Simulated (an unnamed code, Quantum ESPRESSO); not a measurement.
# Quantum ESPRESSO and the unnamed code on the carriers of Ba2SeS (invented, started as alpha-NaFeO2), part 4 of 4

How far can the band-edge numbers of Ba2SeS (invented, started as alpha-NaFeO2) be trusted? Compute them twice, with different programs.

Quantum ESPRESSO 7.5 and the unnamed code; DFT PBE, scalar-relativistic, plane waves, SG15 norm-conserving pseudopotentials (the session's first sound run).

So far. Step 9 (Transport from the interpolated bands, the unnamed code): The thermal density-of-states mass of electrons, 1.1 mₑ, agrees with 1.1 mₑ from the curvature and the valley count. Step 10 (Deformation potentials, the unnamed code): One per cent more volume, by uniform scaling, moves the gap of 2.08 eV by +15 meV.

### Step 11. Zone-centre phonons and dielectric response, the unnamed code

Polar scattering is set by the two dielectric constants and the longitudinal optical modes, which linear response at the zone centre gives.

This step: DFT PBE, scalar-relativistic, plane waves, PAW; PAW set soft_1 (unnamed code).

input.yaml reads:

```yaml
crystal:
  lattice:
    - [2.3118981311, 1.3347750081, 7.556345925]
    - [-2.3118981311, 1.3347750081, 7.556345925]
    - [0.0, -2.6695500168, 7.5563459249]
  atoms:
    - { symbol: S, position: [0.0, 0.0, 0.0] }
    - { symbol: Se, position: [0.5, 0.5, 0.5] }
    - { symbol: Ba, position: [0.2527526782, 0.2527526782, 0.2527526782] }
    - { symbol: Ba, position: [0.7472473218, 0.7472473218, 0.7472473218] }
kpoints:
  mp_grid: { grid: [6, 6, 6] }
hamiltonian:
  xc: pbe
  pseudopotentials: { kind: paw, paw: { folder: soft_1 } }
scf:
  occupations: { method: fixed }
output:
  eigenvalues: true
phonons:
  method: dfpt
  dielectric: true
  rigid_motions: translations
```

Launch:

```bash
> dft run input.yaml --threads 4 --pin off --max-ram 9216MiB --backend cpu --events-out ev --progress --plain --runs-dir out
```

Numbers of over 12 decimals in the logs are rounded to 6 here.

The log of the run:

```text
[...]
Crystal: 4 atoms, lattice volume = 139.907 Å³
Basis set: ecut = 420 eV, 2743 PW (Γ), exchange–correlation on 108×108×108 points (8 copies of the dense FFT grid, shifted against one another)
Bands: 26, of which v1, the nominal top of the filled ones, is band 21 counted from 1 (20 counted from 0)
Symmetry: 12 space group operations
k-points: 68 of 216 (irreducible under 2 space group operations, time reversal used)
[...]
SCF iter   1: F=—  HF=-18280.830319 eV  |F-HF|=—  |Δ(HF+E_count)|=         —  Δρ=4.31e-2  dr2=6.16e0  ethr=3.10e-3  ⟨swp⟩=5.2  Hψ=7080  notcnv=0  defer=158
[...]
SCF iter  11: F=-18278.960997 eV  HF=-18278.960997 eV  |F-HF|=2.18e-11  |Δ(HF+E_count)|=  4.95e-10  Δρ=8.33e-8  dr2=1.05e-11  ethr=1.00e-12  ⟨swp⟩=15.0  Hψ=12358  notcnv=0
SCF 1 converged in 11 iterations: F = -18278.960997 eV  dr2 = 1.05e-11
[...]
DFPT response loops at Γ: preconditioner auto → Resta (q_TF=auto, 2.233 Å⁻¹)  ε∞=5.4 (no band partly filled); β = 1.00, the filter's whole step (`scf.mixing.beta` (0.50) is not read by the response loops at its default; to damp them type it under 1.00, their step now; it binds the ground state too); Broyden in place of MSR1
── the response to a field inside a basis, on 8×8×8 k-points: an SCF that follows is theirs, and a resumed run solves both again ──
Bands: 22, of which v1, the nominal top of the filled ones, is band 21 counted from 1 (20 counted from 0)
k-points: 60 of 512
[...]
Eigensolver: Dense (60 Hₖ)
SCF iter   1: F=—  HF=-18278.946865 eV  |F-HF|=—  |Δ(HF+E_count)|=         —  Δρ=5.77e-5  dr2=1.53e-6  ethr=1.00e-1
[...]
SCF iter   3: F=-18278.946869 eV  HF=-18278.946869 eV  |F-HF|=5.59e-8  |Δ(HF+E_count)|=   1.26e-6  Δρ=7.69e-6  dr2=6.67e-8  ethr=1.25e-9
SCF 1 converged in 3 iterations: F = -18278.946869 eV  dr2 = 6.67e-8
[...]
SCF converged after 11 iterations
Free energy (F): -18278.960997 eV
[...]
Internal energy: -18278.960997 eV  (E = F + TS)
E sigma→0 (E₀):  -18278.960997 eV
Fermi energy:    5.902213 eV
[...]
--- Band table (eV; the first three rows and the last of 68) ---
  k-point 0: bands = [... 17 lower, 4.8327, 5.8552, 5.9022, 5.9022, 9.1509, 9.6376, 9.6376, 9.6439, ... 1 higher]
  k-point 1: bands = [... 17 lower, 4.9541, 5.2405, 5.6693, 5.7549, 9.3600, 9.7915, 10.1566, 10.1576, ... 1 higher]
  k-point 2: bands = [... 17 lower, 5.0403, 5.2759, 5.3419, 5.5156, 9.0695, 9.7680, 10.7898, 11.0382, ... 1 higher]
  k-point 67: bands = [... 17 lower, 5.0979, 5.0979, 5.4917, 5.4917, 9.6910, 9.8534, 10.3306, 10.3306, ... 1 higher]
--- Phonons (Γ-DFPT): 6 representative perturbations + reference, on 68 of 216 k-points (Σ response iterations 18) ---
  k mesh reduced under 2 symmetry operations, with k and −k counted as one. Each operation leaves every solved perturbation unchanged. A smaller set is not considered because the run solves the response to a homogeneous field
  ASR residual: 2.728e-5 → 0.000e0 eV/Å²; symmetrization residual: 6.385e-6 eV/Å²
  ASR residual per site (eV/Å²): 1.26e-5 2.73e-5 1.10e-5 1.10e-5
  Γ frequencies (cm⁻¹): 0.00 0.00 0.00 68.26 68.26 101.42 101.42 108.74 125.72 142.07 142.07 182.54
  ε∞ (high-frequency dielectric tensor):
        5.005238     0.000000     0.000000
        0.000000     5.005238     0.000000
        0.000000     0.000000     4.992461
  ε⁰ (static dielectric tensor: ions relaxed, cell fixed):
       14.868138     0.000000     0.000000
        0.000000    14.868138     0.000000
        0.000000     0.000000    14.755963
  ε⁰ − ε∞ (ionic part):
        9.862900     0.000000     0.000000
        0.000000     9.862900     0.000000
        0.000000     0.000000     9.763502
  softest optical mode at Γ: 68.26 cm⁻¹; the repairs (sum rule, projections) moved no ω² at Γ by more than (0.87 cm⁻¹)²
  Born effective charges Z* (e; rows j = field, columns β = displacement):
    site 0:
        -2.66373    0.00000    0.00000
         0.00000   -2.66373    0.00000
         0.00000    0.00000   -2.69019
    site 1:
        -2.52790    0.00000   -0.00000
         0.00000   -2.52790   -0.00000
         0.00000   -0.00000   -2.50718
    site 2:
         2.59581    0.00000   -0.00000
         0.00000    2.59581   -0.00000
        -0.00000   -0.00000    2.59869
    site 3:
         2.59581    0.00000   -0.00000
         0.00000    2.59581   -0.00000
        -0.00000   -0.00000    2.59869
  Z* charge neutrality: 3.841e-3 e pre-enforcement
  solved inside a basis spanned on kpoints, on 8×8×8 k-points, its susceptibility summed on 10×10×10: ε∞ is read to err by 1.6e-2, Z* by 1.8e-2 e (field_mesh: kpoints solves on kpoints); Z* is corrected for what the basis lacks
  optical modes at Γ without the LO–TO term, one row a degenerate level:
      ω (cm⁻¹)  modes    IR ((D/Å)²/amu)
         68.26      2             0.0000
        101.42      2             7.9421
        108.74      1             6.6163
        125.72      1             0.0000
        142.07      2            10.5317
        182.54      1             2.6971
  optical modes at Γ + LO–TO along q̂ = [1.0000, 0.0000, 0.0000]:
      ω (cm⁻¹)  modes    IR ((D/Å)²/amu)
         68.26      2             0.0000
        101.42      1             3.9710
        108.74      1             6.6163
        117.26      1             0.2352
        125.72      1             0.0000
        142.07      1             5.2658
        182.54      1             2.6971
        211.79      1             9.0017
  optical modes at Γ + LO–TO along q̂ = [0.0000, 1.0000, 0.0000]:
      ω (cm⁻¹)  modes    IR ((D/Å)²/amu)
         68.26      2             0.0000
        101.42      1             3.9710
        108.74      1             6.6163
        117.26      1             0.2352
        125.72      1             0.0000
        142.07      1             5.2658
        182.54      1             2.6971
        211.79      1             9.0017
  optical modes at Γ + LO–TO along q̂ = [0.0000, 0.0000, 1.0000]:
      ω (cm⁻¹)  modes    IR ((D/Å)²/amu)
         68.26      2             0.0000
        101.42      2             7.9421
        125.72      1             0.0000
        142.07      2            10.5317
        151.79      1             1.3728
        224.82      1             7.9405
```

Elapsed: 79 s, on 4 threads of AMD EPYC 9R14 (Zen 4), shared host; peak memory 1.7 GiB.

Numbers from this step:

* energy per atom: -4569.7402 eV
* VBM k: 0, 0, 0
* CBM k: 0, -0.5, -0.5
* point group: -3m

ε∞:

```
5.01 0.00 0.00
0.00 5.01 0.00
0.00 0.00 4.99
```

ε₀ (ions relaxed, fixed cell):

```
14.87  0.00  0.00
 0.00 14.87  0.00
 0.00  0.00 14.76
```

Born charge (rows field, columns displacement) (e), principal values of the symmetric part by kind of site:

| atom | atoms with these values | low | middle | high | mean |
| --- | --- | --- | --- | --- | --- |
| S1 | 1 | -2.69 | -2.66 | -2.66 | -2.67 |
| Se2 | 1 | -2.53 | -2.53 | -2.51 | -2.52 |
| Ba3 | 2 | 2.60 | 2.60 | 2.60 | 2.60 |

In full for Se2:

```
-2.53  0.00  0.00
 0.00 -2.53  0.00
 0.00  0.00 -2.51
```

The ions raise the dielectric constant from 5.00 to 14.8, as means over the axes. At Γ itself the modes leave out the LO-TO term; with it the longitudinal polar modes lie above their transverse partners.

### Step 12. Outcome

| Property | Result |
| --- | --- |
| gap | 2.08 (Quantum ESPRESSO), 2.08 (unnamed code) eV |
| electron conductivity mass | 0.436 (Quantum ESPRESSO), 0.436 (unnamed code) mₑ |
| Seebeck, n-type 1e19 cm⁻³, 300 K | -304 (Quantum ESPRESSO), -304 (unnamed code) µV/K |
| Seebeck, p-type 1e19 cm⁻³, 300 K | 415 (Quantum ESPRESSO), 416 (unnamed code) µV/K |
| volume deformation potential of the gap | 1.46 (Quantum ESPRESSO), 1.48 (unnamed code) eV |
| pressure coefficient of the gap | -37.7 (Quantum ESPRESSO), -38.2 (unnamed code) meV/GPa |
| bulk modulus | 38.8 (Quantum ESPRESSO), 38.8 (unnamed code) GPa |

In words: The gaps differ by 4 meV. Among the quantities of the table that exceed 0.2 in their units, and the masses, the largest relative difference is in the volume deformation potential of the gap (1.4 %), and the median over these 7 is 0.0 %. The programs use different potentials, which explains part of the differences. Potentials of a single edge depend on each program's reference level, so only differences of edges are ranked here. The runs shown took, of CPU time, 5.5 min in the unnamed code, on shared hosts. The structure was relaxed in Quantum ESPRESSO beforehand. The strained runs behind the potentials are not shown. Semilocal functionals usually give gaps that are too small, and light masses that are too light along with them. Spin–orbit coupling is left out, which can shift and split bands of the heavier elements. The structure was built on a prototype and is not known to exist; its stability against other structures was not tested.

[Launcher and loader lines and one remark on files are left out of these logs.]

[Logs are printed without paths, hosts, clocks, repeated set-up lines and the standing remarks that a program may print on its own settings, such as how far it seeks lower states.]

[Hosts, paths, dates, database ids (printed as entryN), source tags and the programs' standing remarks are cut or masked in the printed files.]
